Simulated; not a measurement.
# Simulated STM of Rh(221), part 3 of 4

Aim: Tersoff-Hamann images and vacuum spectra of Rh(221).

Plane-wave DFT, PBE-D3(BJ), built-in PAW (the session's first sound run).

So far, work function, upper face (eV): step 2 (relaxation) 4.87.

## Step 3: Band densities for the images (continued)

Level of this step: plane-wave DFT, PBE-D3(BJ), built-in PAW; Tersoff-Hamann images.

Band density in the cb plane at fractional x = 0.500, with atoms of Rh within 0.2 Å of it.

Values in Å⁻³, 12 rows by 16 columns, each cell a mean:
```
0.0 0.1 0.2 0.0 0.4 0.4 0.0 0.1 0.0 0.0 0.0 0.0 0.0 0.0 0.0 0.0
0.0 0.3 1.1 0.2 0.1 0.2 0.0 0.0 0.0 0.0 0.0 0.1 0.0 0.0 0.0 0.0
0.0 0.2 0.8 0.1 0.0 0.0 0.0 0.0 0.0 0.0 0.3 0.6 0.1 0.0 0.0 0.0
0.0 0.0 0.1 0.0 0.0 0.0 0.0 0.0 0.3 0.1 0.5 0.9 0.1 0.0 0.0 0.0
0.0 0.0 0.0 0.0 0.0 0.1 0.1 0.0 0.5 0.2 0.1 0.2 0.0 0.0 0.0 0.0
0.0 0.0 0.0 0.1 0.0 0.2 0.5 0.1 0.2 0.1 0.0 0.0 0.0 0.0 0.0 0.0
0.0 0.0 0.1 0.5 0.2 0.1 0.4 0.0 0.0 0.0 0.0 0.0 0.0 0.0 0.0 0.0
0.0 0.0 0.1 0.7 0.4 0.0 0.1 0.0 0.0 0.0 0.0 0.0 0.0 0.0 0.0 0.0
0.0 0.0 0.0 0.2 0.1 0.0 0.0 0.0 0.0 0.1 0.1 0.0 0.0 0.0 0.0 0.0
0.0 0.0 0.0 0.0 0.0 0.0 0.0 0.1 0.0 0.6 0.5 0.0 0.0 0.0 0.0 0.0
0.0 0.0 0.0 0.0 0.0 0.0 0.1 0.4 0.1 0.3 0.5 0.0 0.0 0.0 0.0 0.0
0.0 0.0 0.0 0.0 0.2 0.1 0.1 0.5 0.1 0.0 0.1 0.0 0.0 0.0 0.0 0.0
```
Columns run along c (16.0 Å, from fractional 0.24 to 0.86 of the cell), rows up along b (8.1 Å). Atoms in or near the plane, at fractional coordinates: Rh at (0.33, 0.83), Rh at (0.38, 0.39), Rh at (0.43, 0.94), Rh at (0.48, 0.50), Rh at (0.52, 0.05), Rh at (0.57, 0.61), Rh at (0.62, 0.17), Rh at (0.67, 0.72).

Band density in the cb plane at fractional x = 0.500, with atoms of Rh within 0.2 Å of it.

Ten steps, logarithmic in the rise over the least value, from '0' (0.0 Å⁻³) to '9' (2.5 Å⁻³), each cell a mean:
```
00123444322578763235664222221111000000000000
00135777532578863112332222221111110000000000
00246899742357752111111122211233211000000000
01246899852235532122110122113456531000000000
00236898741122211222211221125788742100000000
00134676531121101122123443126899753100000000
00112444321222111111135765236899853100000000
00011222111222223321236886435788642100000000
00000111112222246642246887423455431100000000
00000011222212368764335787411233221000000000
00000012454322368875323565311222210000000000
00000124677642367874212332122222210000000000
00000135788863246763211111122332210000000000
00000135799863123432122111122332110000000000
00000134678752112211122211223322110000000000
00000123456531122100122123554332100000000000
00001122333211222111121125786542100000000000
00001223222111222123331136898752100000000000
00001223322111111246653236898742100000000000
00001223222122211257875335678642100000000000
00011222221245432357886322455421000000000000
00012222112478653356885311223211000000000000
```
Columns run along c (16.0 Å, from fractional 0.24 to 0.86 of the cell), rows up along b (8.1 Å). Atoms in or near the plane, at fractional coordinates: Rh at (0.33, 0.83), Rh at (0.38, 0.39), Rh at (0.43, 0.94), Rh at (0.48, 0.50), Rh at (0.52, 0.05), Rh at (0.57, 0.61), Rh at (0.62, 0.17), Rh at (0.67, 0.72).

By hand: a state at energy E under a flat barrier decays with κ = 0.512 √(barrier in eV) Å⁻¹. For the window at +0.3 V the mean barrier is 4.87 − (+0.15) = 4.72 eV, so κ = 1.11 Å⁻¹ for states at the zone centre; the fit gives 1.17 Å⁻¹. It is larger, as for states with momentum along the surface, which decay faster.

Over the biases and setpoints the corrugation runs from 0.89 to 1.2 Å.

## Step 4: Another functional: hamiltonian.xc = "r2scan"

This step: plane-wave DFT, r2SCAN, built-in PAW; Tersoff-Hamann images, but for the change named below.

The geometry is kept and the functional is r2SCAN; other changes against the main runs: but for the change named below files, cutoff 420 → 500 and no dispersion term, which doesn't act on the electrons.

input.yaml

```yaml
crystal:
  lattice:
    - [2.68700577, 0.0, 0.0]
    - [0.0, 8.06101731, 0.0]
    - [0.0, 0.0, 25.8666666667]
  atoms:
    - { symbol: Rh, position: [0.5, 0.83333333, 0.3286082474] }
    - { symbol: Rh, position: [0.0, 0.11111111, 0.3530927835] }
    - { symbol: Rh, position: [0.5, 0.38888889, 0.3775773196] }
    - { symbol: Rh, position: [0.0, 0.66666667, 0.4020618557] }
    - { symbol: Rh, position: [0.5, 0.94444444, 0.4265463918] }
    - { symbol: Rh, position: [0.0, 0.2241821258, 0.4500689667] }
    - { symbol: Rh, position: [0.5, 0.5009485992, 0.4752322081] }
    - { symbol: Rh, position: [0.0, 0.7781941823, 0.4994871413] }
    - { symbol: Rh, position: [0.5, 0.0548605485, 0.5230841592] }
    - { symbol: Rh, position: [0.0, 0.3308186838, 0.5474537416] }
    - { symbol: Rh, position: [0.5, 0.6103129271, 0.5717408085] }
    - { symbol: Rh, position: [0.0, 0.891930228, 0.5980527216] }
    - { symbol: Rh, position: [0.5, 0.1682501539, 0.6207403104] }
    - { symbol: Rh, position: [0.0, 0.4429392105, 0.6442097432] }
    - { symbol: Rh, position: [0.5, 0.7165714739, 0.666242477] }
kpoints:
  mp_grid: { grid: [22, 8, 1] }
hamiltonian:
  xc: r2scan
scf:
  occupations: { method: fermi_dirac, width: 0.05 }
  convergence: { dr2_threshold: 1.0e-09 }
  n_extra_bands: 30
efield:
  axis: 3
  dipole_correction: true
  ramp_position: 0.97
  ramp_width: 0.06
output:
  band_densities: [{ e_range: [-1.0, 0] }, { e_range: [0, 1.0] }]
  write_potential: true
  write_density: true
  volumetric_format: npy
```

Started as:

```sh
> dft run input.yaml --threads 4 --pin off --max-ram 12288MiB --backend cpu --events-out ev --progress --plain --runs-dir out
```

Numbers of over 12 decimals in the logs are rounded to 6 here.

The log of the run:

```text
[...]
Crystal: 15 atoms, lattice volume = 560.272 Å³
Basis set: ecut = 500 eV, 14215 PW (Γ), exchange–correlation on 80×240×768 points (64 copies of the dense FFT grid, shifted against one another)
Bands: 158, of which v1, the nominal top of the filled ones, is band 128 counted from 1 (127 counted from 0)
Symmetry: 2 space group operations
[...]
k-points: 60 of 176 (time reversal used)
[...]
SCF iter   1: F=—  HF=-96222.055446 eV  |F-HF|=—  |Δ(HF+E_count)|=         —  Δρ=8.91e-3  dr2=7.41e-1  dr2_τ=1.44e-1  ethr=1.77e-3  p=-0.004 e·Å  D=-1.26e-3 V/Å  ΔV_dip=0.03 eV  dr2_dipole=3.00e-2  V_vac-E_F(+/−)=4.92/4.89 eV  ⟨swp⟩=7.8  Hψ=40843  notcnv=0  defer=483
[...]
SCF iter  17: F=-96222.219355 eV  HF=-96222.219355 eV  |F-HF|=8.44e-10  |Δ(HF+E_count)|=  1.46e-10  Δρ=1.67e-7  dr2=8.48e-10  dr2_τ=1.27e-11  ethr=1.00e-12  p=-0.001 e·Å  D=-1.91e-4 V/Å  ΔV_dip=0.00 eV  dr2_dipole=1.66e-11  V_vac-E_F(+/−)=4.86/4.86 eV  ⟨swp⟩=5.4  Hψ=23449  notcnv=0
SCF 1 converged in 17 iterations: F = -96222.219355 eV  dr2 = 8.48e-10
[...]
SCF converged after 17 iterations
an eigenvalue changed by more than its tolerance at an iteration that met the thresholds in force, so the SCF went on 2 times, its first undamped step at iteration 13: the last check found none over its tolerance
Free energy (F): -96222.219355 eV
[...]
Internal energy: -96222.024346 eV  (E = F + TS)
E sigma→0 (E₀):  -96222.121851 eV
Entropy (-TS):   -0.195009 eV (-13.001 meV/atom)
Fermi energy:    5.095082 eV
Dipole field:    D = -0.000194 V/Å  (p = -0.000601 e·Å, saw-weighted, corrected)
Work function:   Φ+ = 4.8622 eV   Φ− = 4.8572 eV
[...]
--- Band table (eV; the first three rows and the last of 60) ---
  k-point 0: bands = [... 124 lower, 4.5063, 4.5415, 4.6938, 4.8200, 4.8883, 4.9563, 5.0016, 5.0404, ... 26 higher]
  k-point 1: bands = [... 124 lower, 4.5489, 4.5920, 4.6874, 4.8461, 4.8929, 4.9920, 5.0075, 5.1611, ... 26 higher]
  k-point 2: bands = [... 124 lower, 4.6582, 4.7417, 4.7430, 5.0100, 5.0508, 5.0523, 5.1632, 5.2323, ... 26 higher]
  k-point 59: bands = [... 124 lower, 5.6178, 5.6282, 5.6754, 5.6934, 5.8588, 5.8908, 5.9017, 5.9146, ... 26 higher]
--- Band densities, each state counted as filled ---
  window                                       electrons  max residual (eV)  cut levels
  e_range: [-1, 0]                             22.443182             2.5e-6           0
  e_range: [0, 1]                              23.340909             4.9e-4           0
```

It took 13 min on 4 threads of Arm Neoverse V1, shared host; peak memory 7.8 GiB.

This step gave:

```
energy at zero smearing   : -96222.1219 eV
work function, upper face : 4.862 eV
dipole along the normal   : -6.01e-4 e·Å
decay constant at -1 V    : 1.271 Å⁻¹
decay constant at +1 V    : 1.134 Å⁻¹
```

Tip height over the top atom over a1 and a2. Constant current at the density 4.431e-05 e/Å^3, sample bias -1 V.

Ten even steps from '0' (2.90 Å) to '9' (3.79 Å), each cell a mean:
```
33344444444444444433
55555555555555555555
77777777777777777777
88888888888888888888
99999999999999999999
99999999999999999999
99999999999999999999
99999999999999999999
99999999999999999999
88888888888888888888
77777888888888887777
66666666666666666666
66666666666666666666
55555544444444455555
33333333333333333333
22222222222222222222
11111111111111111111
00000000000000000000
00000000000000000000
00000000000000000000
00000000000000000000
11122222222222222211
```
Columns: a1 from 0 to 0.95; rows upwards: a2 from 0 to 0.967.

Tip height over the top atom over a1 and a2. Constant current at the density 8.011e-05 e/Å^3, sample bias +1 V.

Ten even steps from '_' (2.82 Å) to '@' (3.83 Å), each cell a mean:
```
================++++++++++==============
****************************************
########################################
%%%%%%%%%%%%%%%%%%@@@@@@%%%%%%%%%%%%%%%%
@@@@@@@@@@@@@@@@@@@@@@@@@@@@@@@@@@@@@@@@
@@@@@@@@@@@@@@@@@@@@@@@@@@@@@@@@@@@@@@@@
@@@@@@@@@@@@@@@@@@@@@@@@@@@@@@@@@@@@@@@@
@@@@@@@@@@@@@@@@@@@@@@@@@@@@@@@@@@@@@@@@
%%%%%%%%%%@@@@@@@@@@@@@@@@@@@@@@%%%%%%%%
%%%%%%%%%%%%%%%%%%%%%%%%%%%%%%%%%%%%%%%%
########################################
****************************************
++++++++++++++++++++++++++++++++++++++++
========================================
----------------------------------------
::::::::::::::::::::::::::::::::::::::::
........................................
________________________________________
________________________________________
________________________________________
........................................
::::::::::::::::----------::::::::::::::
```
Columns: a1 from 0 to 0.95; rows upwards: a2 from 0 to 0.967.

The work function comes to 4.86 eV, -0.01 eV from the first level.

## Step 5: Another functional: hamiltonian.xc = "rpbe"

This step: plane-wave DFT, RPBE, built-in PAW; Tersoff-Hamann images, but for the change named below.

The geometry is kept and the functional is RPBE; other changes against the main runs: but for the change named below files and no dispersion term, which doesn't act on the electrons.

Changes to input.yaml since step 4:

```diff
@@ -24,3 +24,3 @@
 hamiltonian:
-  xc: r2scan
+  xc: rpbe
 scf:
```

The log of the run:

```text
[...]
Crystal: 15 atoms, lattice volume = 560.272 Å³
Basis set: ecut = 420 eV, 11025 PW (Γ)
Bands: 158, of which v1, the nominal top of the filled ones, is band 128 counted from 1 (127 counted from 0)
Symmetry: 2 space group operations
[...]
k-points: 60 of 176 (time reversal used)
[...]
SCF iter   1: F=—  HF=-96149.938111 eV  |F-HF|=—  |Δ(HF+E_count)|=         —  Δρ=7.03e-3  dr2=7.10e-1  ethr=1.77e-3  p=-0.004 e·Å  D=-1.26e-3 V/Å  ΔV_dip=0.03 eV  dr2_dipole=2.64e-2  V_vac-E_F(+/−)=4.66/4.63 eV  ⟨swp⟩=8.1  Hψ=42535  notcnv=0  defer=452
[...]
SCF iter  11: F=-96149.919480 eV  HF=-96149.919480 eV  |F-HF|=3.77e-9  |Δ(HF+E_count)|=   3.43e-9  Δρ=3.35e-7  dr2=8.57e-10  ethr=1.00e-12  p=-0.000 e·Å  D=-5.15e-5 V/Å  ΔV_dip=0.00 eV  dr2_dipole=7.28e-12  V_vac-E_F(+/−)=4.70/4.70 eV  ⟨swp⟩=15.3  Hψ=42260  notcnv=0
SCF 1 converged in 11 iterations: F = -96149.919480 eV  dr2 = 8.57e-10
[...]
SCF converged after 11 iterations
Free energy (F): -96149.919480 eV
[...]
Internal energy: -96149.717132 eV  (E = F + TS)
E sigma→0 (E₀):  -96149.818306 eV
Entropy (-TS):   -0.202348 eV (-13.490 meV/atom)
Fermi energy:    5.302888 eV
Dipole field:    D = -0.000054 V/Å  (p = -0.000166 e·Å, saw-weighted, corrected)
Work function:   Φ+ = 4.6983 eV   Φ− = 4.6969 eV
[...]
--- Band table (eV; the first three rows and the last of 60) ---
  k-point 0: bands = [... 124 lower, 4.7604, 4.7714, 4.9449, 5.0591, 5.1184, 5.1589, 5.2355, 5.2704, ... 26 higher]
  k-point 1: bands = [... 124 lower, 4.7609, 4.8370, 4.9369, 5.0453, 5.1245, 5.1915, 5.2453, 5.3809, ... 26 higher]
  k-point 2: bands = [... 124 lower, 4.9072, 4.9456, 4.9806, 5.1912, 5.2545, 5.2828, 5.3877, 5.4455, ... 26 higher]
  k-point 59: bands = [... 124 lower, 5.8082, 5.8084, 5.8544, 5.8706, 6.0221, 6.0466, 6.0694, 6.0851, ... 26 higher]
--- Band densities, each state counted as filled ---
  window                                       electrons  max residual (eV)  cut levels
  e_range: [-1, 0]                             23.170455             2.8e-6           0
  e_range: [0, 1]                              23.602273             4.8e-4           0
```

Elapsed: 6.2 min, on 4 threads; peak memory 5.6 GiB.

This step gave:

* energy at zero smearing: -96149.8183 eV
* work function, upper face: 4.698 eV
* dipole along the normal: -1.66e-4 e·Å
* decay constant at -1 V: 1.220 Å⁻¹
* decay constant at +1 V: 1.082 Å⁻¹

Tip height over the top atom over a1 and a2. Constant current at the density 5.797e-05 e/Å^3, sample bias -1 V.

Ten even steps from '_' (2.85 Å) to '@' (3.80 Å):
```
--==================================
++++++++++++++++++++++++++++++++++++
************************************
##############%%%%%%%%%%############
%%%%%%%%%%%%%%%%%%%%%%%%%%%%%%%%%%%%
@@@@@@@@@@@@@@@@@@@@@@@@@@@@@@@@@@@@
@@@@@@@@@@@@@@@@@@@@@@@@@@@@@@@@@@@@
@@@@@@@@@@@@@@@@@@@@@@@@@@@@@@@@@@@@
@@@@@@@@@@@@@@@@@@@@@@@@@@@@@@@@@@@@
@@@@@@@@@@@@@@@@@@@@@@@@@@@@@@@@@@@@
@@@@@@@@@@@@@@@@@@@@@@@@@@@@@@@@@@@@
%%%%%%%%%%%%%%%%%%%%%%%%%%%%%%%%%%%%
%%%%%%%%%%%%%%%%%%%%%%%%%%%%%%%%%%%%
####################################
************************************
++++++++++++++++++++++++++++++++++++
++++++++======================++++++
====================================
------------------------------------
::::::::::::::::::::::::::::::::::::
....................................
____________________________________
____________________________________
____________________________________
____________________________________
....................................
::::::::::::::::::::::::::::::::::::
```
Columns: a1 from 0 to 0.944; rows upwards: a2 from 0 to 0.963.

Tip height over the top atom over a1 and a2. Constant current at the density 1.046e-04 e/Å^3, sample bias +1 V.

Ten even steps from '_' (2.78 Å) to '@' (3.85 Å):
```
================++++++==============
************************************
####################################
%%%%%%%%%%%%%%%%%%%%%%%%%%%%%%%%%%%%
%%%%%%%%@@@@@@@@@@@@@@@@@@@@@@%%%%%%
@@@@@@@@@@@@@@@@@@@@@@@@@@@@@@@@@@@@
@@@@@@@@@@@@@@@@@@@@@@@@@@@@@@@@@@@@
@@@@@@@@@@@@@@@@@@@@@@@@@@@@@@@@@@@@
@@@@@@@@@@@@@@@@@@@@@@@@@@@@@@@@@@@@
@@@@@@@@@@@@@@@@@@@@@@@@@@@@@@@@@@@@
%%%%%%%%%%%%%%%%%%%%%%%%%%%%%%%%%%%%
%%%%%%%%%%%%%%%%%%%%%%%%%%%%%%%%%%%%
####################################
************************************
++++++++++++++++++++++++++++++++++++
++++++++++++++++======++++++++++++++
====================================
------------------------------------
::::::::::::::::::::::::::::::::::::
....................................
..................__................
____________________________________
____________________________________
____________________________________
____________________________________
................::::::..............
------------------------------------
```
Columns: a1 from 0 to 0.944; rows upwards: a2 from 0 to 0.963.

The work function comes to 4.70 eV, -0.17 eV from the first level.

[end of part 3 of 4]

[Logs are printed without paths, hosts, clocks, repeated set-up lines and the standing remarks that a program may print on its own settings, such as how far it seeks lower states.]

[Hosts, paths, dates, database ids (printed as entryN), source tags and the programs' standing remarks are cut or masked in the printed files.]
